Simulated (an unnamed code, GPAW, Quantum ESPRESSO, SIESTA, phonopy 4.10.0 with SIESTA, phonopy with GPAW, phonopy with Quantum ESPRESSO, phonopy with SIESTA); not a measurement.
# CdAgCl3 (Pm-3m): modes at Γ in several programs, part 2 of 2

Aim: the zone-centre modes of CdAgCl3 (Pm-3m) from the forces on displaced atoms, in more than one program.

Quantum ESPRESSO 7.5; DFT PBE, plane waves, GBRV ultrasoft pseudopotentials (first level; the others are named where they enter).

So far, highest optical zone-centre mode (no LO-TO term) (cm⁻¹): step 5 (force constants by phonopy, Quantum ESPRESSO PBE (own cell)) 266; step 8 (force constants by phonopy, GPAW PBE (own cell)) 261; step 11 (force constants by phonopy, GPAW PBE szp(dzp)) 270.

The structure was built from a prototype and need not be the compound's stable phase.

### 13. Forces on displaced atoms, SIESTA PBE DZP

Strictly confined atomic orbitals (DZP) keep the basis small; forces then carry an error of the basis and a ripple from the real-space grid.

This step: DFT PBE, numerical atomic orbitals (DZP), PseudoDojo norm-conserving pseudopotentials converted to PSML (SIESTA 5.4.2).

Input file forces.py:

```python
import os
import numpy as np
from ase.io import read, write
from ase.units import Rydberg
from ase.calculators.siesta import Siesta
from ase.calculators.siesta.parameters import Species
from glob import glob

def calculator(label):
    return Siesta(label='siesta', directory=label, command='mpirun -n 4 siesta < PREFIX.fdf > PREFIX.out', xc='PBE', basis_set='DZP',
                  energy_shift=0.005 * Rydberg, mesh_cutoff=800 * Rydberg, spin='non-polarized', pseudo_path=os.path.abspath('pseudo'), symlink_pseudos=True,
                  species=[Species(symbol=e, basis_set='DZP', pseudopotential=e + '.psml') for e in ['Ag', 'Cd', 'Cl']],
                  fdf_arguments={'kgrid.MonkhorstPack': ['6 0 0 0.0', '0 6 0 0.0', '0 0 6 0.0'], 'SCF.DM.Tolerance': 1e-6, 'MaxSCFIterations': 200, 'SCF.MustConverge': True,
                                 'ElectronicTemperature': '0.01 eV', 'SCF.Mixer.Weight': 0.2, 'SCF.Mixer.History': 8, 'Diag.ParallelOverK': True,
                                 'Grid.CellSampling': ['0.5 0.5 0.0', '0.5 0.0 0.5', '0.0 0.5 0.5']})

forces = []
for name in sorted(glob('POSCAR-*')):
    atoms = read(name, format='vasp')
    atoms.calc = calculator(name.replace('POSCAR', 'disp'))
    forces.append(atoms.get_forces())
    print(name, 'energy', round(atoms.get_potential_energy(), 6), 'eV  largest force', round(float(abs(forces[-1]).max()), 5), 'eV/A', flush=True)
np.save('forces.npy', np.array(forces))
```

Input file POSCAR:

```
Ag Cd Cl
 1.0000000000000000
     5.1672944999999988    0.0000000000000000    0.0000000000000000
     0.0000000000000000    5.1672944999999988    0.0000000000000000
     0.0000000000000000    0.0000000000000000    5.1672944999999988
 Ag  Cd  Cl 
   1   1   3
Direct
  0.0000000000000000  0.0000000000000000  0.0000000000000000
  0.5000000000000000  0.5000000000000000  0.5000000000000000
  0.5000000000000000  0.5000000000000000  0.0000000000000000
  0.5000000000000000  0.0000000000000000  0.5000000000000000
  0.0000000000000000  0.5000000000000000  0.5000000000000000
```

Input file displace.py:

```python
import phonopy
from phonopy.interface.calculator import read_crystal_structure, write_supercells_with_displacements

cell, info = read_crystal_structure('POSCAR', interface_mode='vasp')
ph = phonopy.Phonopy(cell, supercell_matrix=[1, 1, 1], primitive_matrix='P')
ph.generate_displacements(distance=0.02)
write_supercells_with_displacements('vasp', ph.supercell, ph.supercells_with_displacements)
ph.save('phonopy_disp.yaml')
print(len(ph.supercells_with_displacements), 'displaced supercells of', len(ph.supercell), 'atoms')
```

Launch:

```
python displace.py
python forces.py
```

Numbers from this step:

* net force left over, by displaced cell: 6.00e-5, 9.00e-5, 2.00e-5 eV/Å

The largest force components lie between 0.023 and 0.12 eV/Å.

### 14. From forces to phonons, SIESTA PBE DZP

Input file phonons.py:

```python
import numpy as np
import phonopy

ph = phonopy.load('phonopy_disp.yaml', produce_fc=False, is_nac=False)
f = np.load('forces.npy')
ph.forces = f - f.mean(axis=1, keepdims=True)
ph.produce_force_constants()
ph.symmetrize_force_constants()
ph.run_qpoints([[0, 0, 0]])
print('THz', np.round(ph.qpoints.frequencies[0], 3))
ph.set_irreps([0, 0, 0], degeneracy_tolerance=0.05)
ph.show_irreps()
```

Launch:

```
python phonons.py
```

Numbers from this step:

```
highest optical zone-centre mode (no LO-TO term) : 275.9 cm⁻¹
lowest optical zone-centre mode                  : -89.68 cm⁻¹
```

No LO-TO term; unit eigenvectors of the mass-weighted matrix. Modes at Γ, with each element's share of the kinetic energy (negative means imaginary):

```tsv
mode	frequency (cm⁻¹)	symmetry	Ag %	Cd %	Cl %
1	-89.7	T1u	41	0	59
2	-89.7	T1u	41	0	59
3	-89.7	T1u	41	0	59
4	-79.8	T2u	0	0	100
5	-79.8	T2u	0	0	100
6	-79.8	T2u	0	0	100
7	0.0	T1u	33	34	33
8	0.0	T1u	33	34	33
9	0.0	T1u	33	34	33
10	36.1	T1u	26	53	21
11	36.1	T1u	26	53	21
12	36.1	T1u	26	53	21
13	275.9	T1u	0	13	87
14	275.9	T1u	0	13	87
15	275.9	T1u	0	13	87
```

The highest optical mode goes from 266 cm⁻¹ in the first level to 276 cm⁻¹ in the same cell.

### 15. Side by side: Quantum ESPRESSO PBE GBRV ultrasoft 40 (own cell) and SIESTA PBE DZP

Worked out from the results:

| Property | Result |
| --- | --- |
| root-mean-square difference | 10.36 cm⁻¹ |
| largest difference | 17.38 cm⁻¹ |

Optical modes, paired by symmetry label. Frequencies side by side, by row:

```tsv
q (reciprocal lattice)	mode	Quantum ESPRESSO PBE GBRV ultrasoft 40 (own cell) (cm⁻¹)	SIESTA PBE DZP (cm⁻¹)
0 0 0	1	-85.04	-89.68
0 0 0	2	-85.04	-89.68
0 0 0	3	-85.04	-89.68
0 0 0	4	-76.05	-79.79
0 0 0	5	-76.05	-79.79
0 0 0	6	-76.05	-79.79
0 0 0	10	53.5	36.12
0 0 0	11	53.5	36.12
0 0 0	12	53.5	36.12
0 0 0	13	266.3	275.9
0 0 0	14	266.3	275.9
0 0 0	15	266.3	275.9
```

The largest difference on the solved modes is 17.4 cm⁻¹, 6.5 % of the first level's highest frequency, on a mode that goes from 54 to 36 cm⁻¹.

### 16. All levels side by side

Results are set side by side.

Optical modes at the zone centre, no LO-TO term. Levels:

```tsv
level	volume (Å³/atom)	highest (cm⁻¹)	median (cm⁻¹)	lowest optical (cm⁻¹)	imaginary modes
Quantum ESPRESSO PBE GBRV ultrasoft 40 (own cell)	27.59	266.3	-11.3	-85	6
GPAW PBE 600 (own cell)	27.59	261.3	-9.9	-84.8	6
GPAW PBE szp(dzp)	27.59	270	-35.5	-120.4	6
SIESTA PBE DZP	27.59	275.9	-21.8	-89.7	6
```

The highest mode spans 261.3 to 275.9 cm⁻¹ over the rows.

### 17. Outcome

```json
{"space group after relaxation": "Pm-3m", "highest and lowest optical mode, Quantum ESPRESSO PBE GBRV ultrasoft 40 (own cell)": "266 and -85 cm⁻¹", "highest and lowest optical mode, GPAW PBE 600 (own cell)": "261 and -85 cm⁻¹", "highest and lowest optical mode, GPAW PBE szp(dzp)": "270 and -120 cm⁻¹", "highest and lowest optical mode, SIESTA PBE DZP": "276 and -90 cm⁻¹", "highest optical zone-centre mode (no LO-TO term) (first level)": "266.3 cm⁻¹"}
```

**Reading.** With Quantum ESPRESSO PBE the optical modes of CdAgCl3 at the zone centre run from 85i to 266 cm⁻¹, so the structure is a saddle point at this level. Without the LO-TO term the highest polar mode is the transverse one. In the first level's cell, SIESTA PBE DZP misses Quantum ESPRESSO PBE GBRV ultrasoft 40 by 3.9 %, and GPAW PBE szp(dzp), the farthest, misses it by 9.9 % of its highest frequency (root mean square). Each in its own relaxed cell, GPAW PBE 600 misses Quantum ESPRESSO PBE GBRV ultrasoft 40 by 1.0 % of its highest frequency (root mean square). Of the further levels GPAW PBE 600 (own cell) and SIESTA PBE DZP stand closest, 4.6 % apart by the same measure. Imaginary modes count as negative numbers here; near zero a small change of the force constants moves a frequency far, so these shares overstate differences in soft modes and another measure could rank the levels otherwise. Every level has imaginary modes at the zone centre, so this structure is a saddle point. No LO-TO term was added to the displaced-cell results, so polar modes near Γ lack their splitting. These are harmonic frequencies at zero temperature: anharmonic shifts and linewidths and thermal expansion are left out. The structure is a hypothetical one, built on a prototype.

[Host names and launcher messages were left out of these logs when they were recorded.]

[Logs are printed without paths, hosts, clocks, repeated set-up lines and the standing remarks that a program may print on its own settings, such as how far it seeks lower states.]

[Hosts, paths, dates, database ids (printed as entryN), source tags and the programs' standing remarks are cut or masked in the printed files.]
